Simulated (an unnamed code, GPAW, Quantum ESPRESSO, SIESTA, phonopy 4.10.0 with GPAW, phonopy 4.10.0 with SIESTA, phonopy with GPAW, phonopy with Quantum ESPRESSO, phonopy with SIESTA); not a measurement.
# MgSi3 (Pm-3m): frozen phonons in the unit cell, part 2 of 2

Wanted: relaxed cell and Γ modes of MgSi3 (Pm-3m), from more than one program.

Quantum ESPRESSO 7.5; DFT LDA, scalar-relativistic, plane waves, PseudoDojo norm-conserving pseudopotentials (first level; the others are named where they enter).

So far, highest optical zone-centre mode (no LO-TO term) (cm⁻¹): step 5 (from forces to phonons, Quantum ESPRESSO LDA (own cell)) 314.

The structure was built from a prototype and need not be the compound's stable phase.

## Step 7: Displaced cells, SIESTA LDA SZP (own cell)

Level of this step: DFT LDA, numerical atomic orbitals (SZP), PseudoDojo norm-conserving pseudopotentials converted to PSML (SIESTA).

Contents of forces.py:

```python
import os
import numpy as np
from ase.io import read, write
from ase.units import Rydberg
from ase.calculators.siesta import Siesta
from ase.calculators.siesta.parameters import Species
from glob import glob

def calculator(label):
    return Siesta(label='siesta', directory=label, command='mpirun -n 4 siesta < PREFIX.fdf > PREFIX.out', xc='PW92', basis_set='SZP',
                  energy_shift=0.005 * Rydberg, mesh_cutoff=800 * Rydberg, spin='non-polarized', pseudo_path=os.path.abspath('pseudo'), symlink_pseudos=True,
                  species=[Species(symbol=e, basis_set='SZP', pseudopotential=e + '.psml') for e in ['Mg', 'Si']],
                  fdf_arguments={'kgrid.MonkhorstPack': ['10 0 0 0.0', '0 10 0 0.0', '0 0 10 0.0'], 'SCF.DM.Tolerance': 1e-6, 'MaxSCFIterations': 200, 'SCF.MustConverge': True,
                                 'ElectronicTemperature': '0.1 eV', 'SCF.Mixer.Weight': 0.2, 'SCF.Mixer.History': 8, 'Diag.ParallelOverK': True,
                                 'Grid.CellSampling': ['0.5 0.5 0.0', '0.5 0.0 0.5', '0.0 0.5 0.5']})

forces = []
for name in sorted(glob('POSCAR-*')):
    atoms = read(name, format='vasp')
    atoms.calc = calculator(name.replace('POSCAR', 'disp'))
    forces.append(atoms.get_forces())
    print(name, 'energy', round(atoms.get_potential_energy(), 6), 'eV  largest force', round(float(abs(forces[-1]).max()), 5), 'eV/A', flush=True)
np.save('forces.npy', np.array(forces))
```

Contents of POSCAR:

```
Mg Si
 1.0000000000000000
     3.9975922999999987    0.0000000000000000    0.0000000000000000
     0.0000000000000000    3.9975922999999987    0.0000000000000000
     0.0000000000000000    0.0000000000000000    3.9975922999999987
 Mg  Si 
   1   3
Direct
  0.0000000000000000  0.0000000000000000  0.0000000000000000
  0.0000000000000000  0.4999999999999999  0.4999999999999999
  0.4999999999999999  0.0000000000000000  0.4999999999999999
  0.4999999999999999  0.4999999999999999  0.0000000000000000
```

Contents of displace.py:

```python
import phonopy
from phonopy.interface.calculator import read_crystal_structure, write_supercells_with_displacements

cell, info = read_crystal_structure('POSCAR', interface_mode='vasp')
ph = phonopy.Phonopy(cell, supercell_matrix=[1, 1, 1], primitive_matrix='P')
ph.generate_displacements(distance=0.03)
write_supercells_with_displacements('vasp', ph.supercell, ph.supercells_with_displacements)
ph.save('phonopy_disp.yaml')
print(len(ph.supercells_with_displacements), 'displaced supercells of', len(ph.supercell), 'atoms')
```

Started as:

```console
python displace.py
python forces.py
```

The log of the run:

```text
POSCAR-001 energy -1958.445176 eV  largest force 0.16235 eV/A
POSCAR-002 energy -1958.447241 eV  largest force 0.0717 eV/A
```

Numbers from this step:

- net force left over, by displaced cell: 9.00e-5, 2.00e-5 eV/Å

The largest force components lie between 0.072 and 0.16 eV/Å.

## Step 8: From forces to phonons, SIESTA LDA SZP (own cell)

Contents of phonons.py:

```python
import numpy as np
import phonopy

ph = phonopy.load('phonopy_disp.yaml', produce_fc=False, is_nac=False)
f = np.load('forces.npy')
ph.forces = f - f.mean(axis=1, keepdims=True)
ph.produce_force_constants()
ph.symmetrize_force_constants()
ph.run_qpoints([[0, 0, 0]])
print('THz', np.round(ph.qpoints.frequencies[0], 3))
ph.set_irreps([0, 0, 0], degeneracy_tolerance=0.05)
ph.show_irreps()
```

Started as:

```console
python phonons.py
```

The log of the run:

```text
THz [-2.966 -2.966 -2.966  0.     0.     0.     3.62   3.62   3.62   9.563
  9.563  9.563]

-------------------------------
  Irreducible representations
-------------------------------
q-point: [0. 0. 0.]
Point group: m-3m
Point group at q-point: m-3m

Original rotation matrices:

     1         2         3         4         5         6
 --------  --------  --------  --------  --------  --------
  1  0  0  -1  0  0   0 -1  0   0  1  0  -1  0  0   1  0  0
  0  1  0   0 -1  0   1  0  0  -1  0  0   0 -1  0   0  1  0
  0  0  1   0  0 -1   0  0  1   0  0 -1   0  0  1   0  0 -1

     7         8         9        10        11        12
 --------  --------  --------  --------  --------  --------
  0  1  0   0 -1  0   1  0  0  -1  0  0   0 -1  0   0  1  0
 -1  0  0   1  0  0   0 -1  0   0  1  0  -1  0  0   1  0  0
  0  0  1   0  0 -1   0  0 -1   0  0  1   0  0 -1   0  0  1

    13        14        15        16        17        18
 --------  --------  --------  --------  --------  --------
 -1  0  0   1  0  0   0  1  0   0 -1  0   0  0  1   0  0 -1
  0  1  0   0 -1  0   1  0  0  -1  0  0   1  0  0  -1  0  0
  0  0 -1   0  0  1   0  0 -1   0  0  1   0  1  0   0 -1  0

    19        20        21        22        23        24
 --------  --------  --------  --------  --------  --------
  0  0  1   0  0 -1   0  0  1   0  0 -1   0  0  1   0  0 -1
  0 -1  0   0  1  0  -1  0  0   1  0  0   0  1  0   0 -1  0
  1  0  0  -1  0  0   0 -1  0   0  1  0  -1  0  0   1  0  0

    25        26        27        28        29        30
 --------  --------  --------  --------  --------  --------
  0  0 -1   0  0  1   0  0 -1   0  0  1   0  0 -1   0  0  1
  1  0  0  -1  0  0   0 -1  0   0  1  0  -1  0  0   1  0  0
  0 -1  0   0  1  0  -1  0  0   1  0  0   0  1  0   0 -1  0

    31        32        33        34        35        36
 --------  --------  --------  --------  --------  --------
  0  0 -1   0  0  1   0  1  0   0 -1  0   1  0  0  -1  0  0
[...]
37        38        39        40        41        42
 --------  --------  --------  --------  --------  --------
[...]
43        44        45        46        47        48
 --------  --------  --------  --------  --------  --------
[...]
Transformation matrix:

 1.000  0.000  0.000
 0.000  1.000  0.000
 0.000  0.000  1.000

Rotation matrices after transformation matrix:

     E         i        C4        S4       C4^2       sgh
 --------  --------  --------  --------  --------  --------
[...]
C4        S4       C4^2       sgh       C2        sgd
 --------  --------  --------  --------  --------  --------
[...]
C4^2       sgh       C2        sgd       C3        S6
 --------  --------  --------  --------  --------  --------
[...]
C2        sgd       C3        S6        C4        S4
 --------  --------  --------  --------  --------  --------
[...]
C3        S6        C2        sgd       C3        S6
 --------  --------  --------  --------  --------  --------
[...]
C4        S4        C3        S6        C4        S4
 --------  --------  --------  --------  --------  --------
[...]
0  1  0   0 -1  0   0  0  1   0  0 -1   0  0  1   0  0 -1
  1  0  0  -1  0  0   1  0  0  -1  0  0   0 -1  0   0  1  0

    C3        S6        C2        sgd       C3        S6
 --------  --------  --------  --------  --------  --------
  0 -1  0   0  1  0  -1  0  0   1  0  0   0 -1  0   0  1  0
  0  0  1   0  0 -1   0  0  1   0  0 -1   0  0 -1   0  0  1
 -1  0  0   1  0  0   0  1  0   0 -1  0   1  0  0  -1  0  0

    C2        sgd       C3        S6        C4        S4
 --------  --------  --------  --------  --------  --------
 -1  0  0   1  0  0   0  1  0   0 -1  0   1  0  0  -1  0  0
  0  0 -1   0  0  1   0  0 -1   0  0  1   0  0 -1   0  0  1
  0 -1  0   0  1  0  -1  0  0   1  0  0   0  1  0   0 -1  0

Character table:

  1 (  -2.966): T1u
    ( 3,   0.0) ( 3, 180.0) ( 1,   0.0) ( 1, 180.0) ( 1, 180.0) ( 1,   0.0)
    ( 1,   0.0) ( 1, 180.0) ( 1, 180.0) ( 1,   0.0) ( 1, 180.0) ( 1,   0.0)
    ( 1, 180.0) ( 1,   0.0) ( 1, 180.0) ( 1,   0.0) ( 0,   0.0) ( 0,   0.0)
    ( 1, 180.0) ( 1,   0.0) ( 0,   0.0) ( 0,   0.0) ( 1,   0.0) ( 1, 180.0)
    ( 0,   0.0) ( 0,   0.0) ( 1, 180.0) ( 1,   0.0) ( 0,   0.0) ( 0,   0.0)
    ( 1,   0.0) ( 1, 180.0) ( 0,   0.0) ( 0,   0.0) ( 1,   0.0) ( 1, 180.0)
    ( 0,   0.0) ( 0,   0.0) ( 1, 180.0) ( 1,   0.0) ( 0,   0.0) ( 0,   0.0)
    ( 1, 180.0) ( 1,   0.0) ( 0,   0.0) ( 0,   0.0) ( 1,   0.0) ( 1, 180.0)

  4 (  -0.000): T1u
    ( 3,   0.0) ( 3, 180.0) ( 1,   0.0) ( 1, 180.0) ( 1, 180.0) ( 1,   0.0)
    ( 1,   0.0) ( 1, 180.0) ( 1, 180.0) ( 1,   0.0) ( 1, 180.0) ( 1,   0.0)
    ( 1, 180.0) ( 1,   0.0) ( 1, 180.0) ( 1,   0.0) ( 0,   0.0) ( 0,   0.0)
    ( 1, 180.0) ( 1,   0.0) ( 0,   0.0) ( 0,   0.0) ( 1,   0.0) ( 1, 180.0)
    ( 0,   0.0) ( 0,   0.0) ( 1, 180.0) ( 1,   0.0) ( 0,   0.0) ( 0,   0.0)
    ( 1,   0.0) ( 1, 180.0) ( 0,   0.0) ( 0,   0.0) ( 1,   0.0) ( 1, 180.0)
    ( 0,   0.0) ( 0,   0.0) ( 1, 180.0) ( 1,   0.0) ( 0,   0.0) ( 0,   0.0)
    ( 1, 180.0) ( 1,   0.0) ( 0,   0.0) ( 0,   0.0) ( 1,   0.0) ( 1, 180.0)

  7 (   3.620): T2u
[...]
10 (   9.563): T1u
    ( 3,   0.0) ( 3, 180.0) ( 1,   0.0) ( 1, 180.0) ( 1, 180.0) ( 1,   0.0)
    ( 1,   0.0) ( 1, 180.0) ( 1, 180.0) ( 1,   0.0) ( 1, 180.0) ( 1,   0.0)
    ( 1, 180.0) ( 1,   0.0) ( 1, 180.0) ( 1,   0.0) ( 0,   0.0) ( 0,   0.0)
    ( 1, 180.0) ( 1,   0.0) ( 0,   0.0) ( 0,   0.0) ( 1,   0.0) ( 1, 180.0)
    ( 0,   0.0) ( 0,   0.0) ( 1, 180.0) ( 1,   0.0) ( 0,   0.0) ( 0,   0.0)
    ( 1,   0.0) ( 1, 180.0) ( 0,   0.0) ( 0,   0.0) ( 1,   0.0) ( 1, 180.0)
    ( 0,   0.0) ( 0,   0.0) ( 1, 180.0) ( 1,   0.0) ( 0,   0.0) ( 0,   0.0)
    ( 1, 180.0) ( 1,   0.0) ( 0,   0.0) ( 0,   0.0) ( 1,   0.0) ( 1, 180.0)
```

Worked out from the results:

- highest optical zone-centre mode (no LO-TO term): 319.0 cm⁻¹
- lowest optical zone-centre mode: -98.95 cm⁻¹

No LO-TO term; unit eigenvectors of the mass-weighted matrix. Modes at Γ, with each element's share of the kinetic energy (negative means imaginary):

| mode | frequency (cm⁻¹) | symmetry | Mg % | Si % |
| --- | --- | --- | --- | --- |
| 1 | -99.0 | T1u | 17 | 83 |
| 2 | -99.0 | T1u | 17 | 83 |
| 3 | -99.0 | T1u | 17 | 83 |
| 4 | 0.0 | T1u | 22 | 78 |
| 5 | 0.0 | T1u | 22 | 78 |
| 6 | 0.0 | T1u | 22 | 78 |
| 7 | 120.8 | T2u | 0 | 100 |
| 8 | 120.8 | T2u | 0 | 100 |
| 9 | 120.8 | T2u | 0 | 100 |
| 10 | 319.0 | T1u | 61 | 39 |
| 11 | 319.0 | T1u | 61 | 39 |
| 12 | 319.0 | T1u | 61 | 39 |

Displacements in mode 2 (-99.0 cm⁻¹), the largest set to 1:
```
Mg1 -0.01  0.12 -0.51
Si2  0.02  0.06 -0.28
Si3 -0.01 -0.23 -0.28
Si4 -0.01  0.06  1.00
```

Displacements in mode 7 (120.8 cm⁻¹), the largest set to 1:
```
Mg1  0.00  0.00  0.00
Si2  0.00  0.17 -1.00
Si3  0.03  0.00  1.00
Si4 -0.03 -0.17  0.00
```

The highest optical mode goes from 314 cm⁻¹ in the first level to 319 cm⁻¹, in a cell 5.2 % larger.

## Step 9: The two compared: Quantum ESPRESSO LDA PseudoDojo 76 (own cell) and SIESTA LDA SZP (own cell)

Both runs label their modes, so like is set beside like.

Numbers from this step:

| Quantity | Value |
| --- | --- |
| root-mean-square difference | 19.23 cm⁻¹ |
| largest difference | 29.6 cm⁻¹ |

Optical modes, paired by symmetry label. Frequencies side by side, by row:

| q (reciprocal lattice) | mode | Quantum ESPRESSO LDA PseudoDojo 76 (own cell) (cm⁻¹) | SIESTA LDA SZP (own cell) (cm⁻¹) |
| --- | --- | --- | --- |
| 0 0 0 | 1 | -128.6 | -98.95 |
| 0 0 0 | 2 | -128.6 | -98.95 |
| 0 0 0 | 3 | -128.6 | -98.95 |
| 0 0 0 | 7 | 135.3 | 120.8 |
| 0 0 0 | 8 | 135.3 | 120.8 |
| 0 0 0 | 9 | 135.3 | 120.8 |
| 0 0 0 | 10 | 314.2 | 319 |
| 0 0 0 | 11 | 314.2 | 319 |
| 0 0 0 | 12 | 314.2 | 319 |

The largest difference on the solved modes is 29.6 cm⁻¹, 9.4 % of the first level's highest frequency, on a mode that goes from 129i to 99i cm⁻¹.

## Step 10: Forces on displaced atoms, GPAW LDA szp(dzp)

Atomic orbitals (szp(dzp)) on a grid make a smaller and less complete basis than plane waves.

This step: DFT LDA, scalar-relativistic, numerical atomic orbitals (szp(dzp)), GPAW PAW setups (GPAW 26.7.0).

Contents of forces.py:

```python
import os
import numpy as np
from ase.io import read, write
from gpaw import GPAW, FermiDirac
from glob import glob
from ase.parallel import parprint, world

def calculator(label):
    return GPAW(mode='lcao', basis='szp(dzp)', h=0.14, xc='LDA', kpts={'size': (10, 10, 10), 'gamma': True},
                occupations=FermiDirac(0.1), convergence={'density': 1e-7}, maxiter=200, txt=label + '.txt')

forces = []
for name in sorted(glob('POSCAR-*')):
    atoms = read(name, format='vasp')
    atoms.calc = calculator(name.replace('POSCAR', 'disp'))
    forces.append(atoms.get_forces())
    parprint(name, 'energy', round(atoms.get_potential_energy(), 6), 'eV  largest force', round(float(abs(forces[-1]).max()), 5), 'eV/A', flush=True)
if world.rank == 0:
    np.save('forces.npy', np.array(forces))
```

Contents of POSCAR:

```
Mg Si
 1.0000000000000000
     3.9310825999999977    0.0000000000000000    0.0000000000000000
     0.0000000000000000    3.9310825999999977    0.0000000000000000
     0.0000000000000000    0.0000000000000000    3.9310825999999977
 Mg  Si 
   1   3
Direct
  0.0000000000000000  0.0000000000000000  0.0000000000000000
  0.0000000000000000  0.5000000000000000  0.5000000000000000
  0.5000000000000000  0.0000000000000000  0.5000000000000000
  0.5000000000000000  0.5000000000000000  0.0000000000000000
```

displace.py is that of step 7.

Started as:

```console
python displace.py
mpirun -n 4 gpaw python forces.py
```

The log of the run:

```text
POSCAR-001 energy -17.51068 eV  largest force 0.1522 eV/A
POSCAR-002 energy -17.512716 eV  largest force 0.06934 eV/A
```

Numbers from this step:

```yaml
net_force_left_over_by_displaced_cell: 0.00162, 0.00366 eV/Å
```

The largest force components lie between 0.069 and 0.15 eV/Å.

## Step 11: Force constants by phonopy, GPAW LDA szp(dzp)

phonons.py is that of step 8.

Started as:

```console
python phonons.py
```

The log of the run:

```text
THz [-3.631 -3.631 -3.631 -0.     0.     0.     3.001  3.001  3.001  9.356
  9.356  9.356]

-------------------------------
  Irreducible representations
-------------------------------
q-point: [0. 0. 0.]
Point group: m-3m
Point group at q-point: m-3m

Original rotation matrices:

     1         2         3         4         5         6
 --------  --------  --------  --------  --------  --------
  1  0  0  -1  0  0   0 -1  0   0  1  0  -1  0  0   1  0  0
  0  1  0   0 -1  0   1  0  0  -1  0  0   0 -1  0   0  1  0
  0  0  1   0  0 -1   0  0  1   0  0 -1   0  0  1   0  0 -1

     7         8         9        10        11        12
 --------  --------  --------  --------  --------  --------
[...]
13        14        15        16        17        18
 --------  --------  --------  --------  --------  --------
[...]
37        38        39        40        41        42
[...]
43        44        45        46        47        48
[...]
Transformation matrix:

 1.000  0.000  0.000
 0.000  1.000  0.000
 0.000  0.000  1.000
[...]
C4^2       sgh       C2        sgd       C3        S6
[...]
C2        sgd       C3        S6        C4        S4
[...]
C3        S6        C2        sgd       C3        S6
[...]
C4        S4        C3        S6        C4        S4
[...]
C3        S6        C2        sgd       C3        S6
 --------  --------  --------  --------  --------  --------
[...]
C2        sgd       C3        S6        C4        S4
 --------  --------  --------  --------  --------  --------
[...]
0  0 -1   0  0  1   0  0 -1   0  0  1   0  0 -1   0  0  1
  0 -1  0   0  1  0  -1  0  0   1  0  0   0  1  0   0 -1  0

Character table:

  1 (  -3.631): T1u
    ( 3,   0.0) ( 3, 180.0) ( 1,   0.0) ( 1, 180.0) ( 1, 180.0) ( 1,   0.0)
    ( 1,   0.0) ( 1, 180.0) ( 1, 180.0) ( 1,   0.0) ( 1, 180.0) ( 1,   0.0)
    ( 1, 180.0) ( 1,   0.0) ( 1, 180.0) ( 1,   0.0) ( 0,   0.0) ( 0,   0.0)
[...]
4 (  -0.000): T1u
[...]
7 (   3.001): T2u
[...]
10 (   9.356): T1u
[...]
( 0,   0.0) ( 0,   0.0) ( 1, 180.0) ( 1,   0.0) ( 0,   0.0) ( 0,   0.0)
    ( 1, 180.0) ( 1,   0.0) ( 0,   0.0) ( 0,   0.0) ( 1,   0.0) ( 1, 180.0)
```

Numbers from this step:

| Property | Result |
| --- | --- |
| highest optical zone-centre mode (no LO-TO term) | 312.1 cm⁻¹ |
| lowest optical zone-centre mode | -121.1 cm⁻¹ |

No LO-TO term; unit eigenvectors of the mass-weighted matrix. Modes at Γ, with each element's share of the kinetic energy (negative means imaginary):

| mode | frequency (cm⁻¹) | symmetry | Mg % | Si % |
| --- | --- | --- | --- | --- |
| 1 | -121.1 | T1u | 17 | 83 |
| 2 | -121.1 | T1u | 17 | 83 |
| 3 | -121.1 | T1u | 17 | 83 |
| 4 | 0.0 | T1u | 22 | 78 |
| 5 | 0.0 | T1u | 22 | 78 |
| 6 | 0.0 | T1u | 22 | 78 |
| 7 | 100.1 | T2u | 0 | 100 |
| 8 | 100.1 | T2u | 0 | 100 |
| 9 | 100.1 | T2u | 0 | 100 |
| 10 | 312.1 | T1u | 61 | 39 |
| 11 | 312.1 | T1u | 61 | 39 |
| 12 | 312.1 | T1u | 61 | 39 |

The highest optical mode goes from 314.2 cm⁻¹ in the first level to 312.1 cm⁻¹ in the same cell.

## Step 12: The two compared: Quantum ESPRESSO LDA PseudoDojo 76 (own cell) and GPAW LDA szp(dzp)

Numbers from this step:

| Property | Result |
| --- | --- |
| root-mean-square difference | 20.78 cm⁻¹ |
| largest difference | 35.15 cm⁻¹ |

Optical modes, paired by symmetry label. Frequencies side by side, by row:

| q (reciprocal lattice) | mode | Quantum ESPRESSO LDA PseudoDojo 76 (own cell) (cm⁻¹) | GPAW LDA szp(dzp) (cm⁻¹) |
| --- | --- | --- | --- |
| 0 0 0 | 1 | -128.6 | -121.1 |
| 0 0 0 | 2 | -128.6 | -121.1 |
| 0 0 0 | 3 | -128.6 | -121.1 |
| 0 0 0 | 7 | 135.3 | 100.1 |
| 0 0 0 | 8 | 135.3 | 100.1 |
| 0 0 0 | 9 | 135.3 | 100.1 |
| 0 0 0 | 10 | 314.2 | 312.1 |
| 0 0 0 | 11 | 314.2 | 312.1 |
| 0 0 0 | 12 | 314.2 | 312.1 |

The largest difference on the solved modes is 35.1 cm⁻¹, 11 % of the first level's highest frequency, on a mode that goes from 135 to 100 cm⁻¹.

## Step 13: All levels side by side

Results are set side by side.

Optical modes at the zone centre, no LO-TO term. Levels:

| level | volume (Å³/atom) | highest (cm⁻¹) | median (cm⁻¹) | lowest optical (cm⁻¹) | imaginary modes |
| --- | --- | --- | --- | --- | --- |
| Quantum ESPRESSO LDA PseudoDojo 76 (own cell) | 15.19 | 314.2 | 135.3 | -128.6 | 3 |
| SIESTA LDA SZP (own cell) | 15.97 | 319 | 120.8 | -99 | 3 |
| GPAW LDA szp(dzp) | 15.19 | 312.1 | 100.1 | -121.1 | 3 |

The highest mode spans 312.1 to 319.0 cm⁻¹ over the rows.

## Step 14: What came out

```json
{"space group after relaxation": "Pm-3m", "highest and lowest optical mode, Quantum ESPRESSO LDA PseudoDojo 76 (own cell)": "314 and -129 cm⁻¹", "highest and lowest optical mode, SIESTA LDA SZP (own cell)": "319 and -99 cm⁻¹", "highest and lowest optical mode, GPAW LDA szp(dzp)": "312 and -121 cm⁻¹", "highest optical zone-centre mode (no LO-TO term) (first level)": "314.2 cm⁻¹"}
```

**Reading.** With Quantum ESPRESSO LDA the optical modes of MgSi3 at the zone centre run from 129i to 314 cm⁻¹, so the structure is a saddle point at this level. In the first level's cell, GPAW LDA szp(dzp) misses Quantum ESPRESSO LDA PseudoDojo 76 by 6.6 % of its highest frequency (root mean square). Each in its own relaxed cell, SIESTA LDA SZP misses Quantum ESPRESSO LDA PseudoDojo 76 by 6.1 % of its highest frequency (root mean square). SIESTA LDA SZP (own cell) and GPAW LDA szp(dzp) stand 5.7 % apart by the same measure. Imaginary modes count as negative numbers here; near zero a small change of the force constants moves a frequency far, so these shares overstate differences in soft modes and another measure could rank the levels otherwise. Every level has imaginary modes at the zone centre, so this structure is a saddle point. These are harmonic frequencies at zero temperature: anharmonic shifts and linewidths and thermal expansion are left out. In a metal the frequencies hang on the k mesh and the smearing, most of all near Kohn anomalies. The unnamed code's run uses PAW files made for PBE under another functional. The structure is a hypothetical one, built on a prototype. The electrons are smeared by 0.1 eV in the forces, which acts like an electron temperature; in a metal or semimetal, modes can move by several per cent with it and with the k mesh.

[Host names and launcher messages were left out of these logs when they were recorded.]

[Logs are printed without paths, hosts, clocks, repeated set-up lines and the standing remarks that a program may print on its own settings, such as how far it seeks lower states.]

[Hosts, paths, dates, database ids (printed as entryN), source tags and the programs' standing remarks are cut or masked in the printed files.]
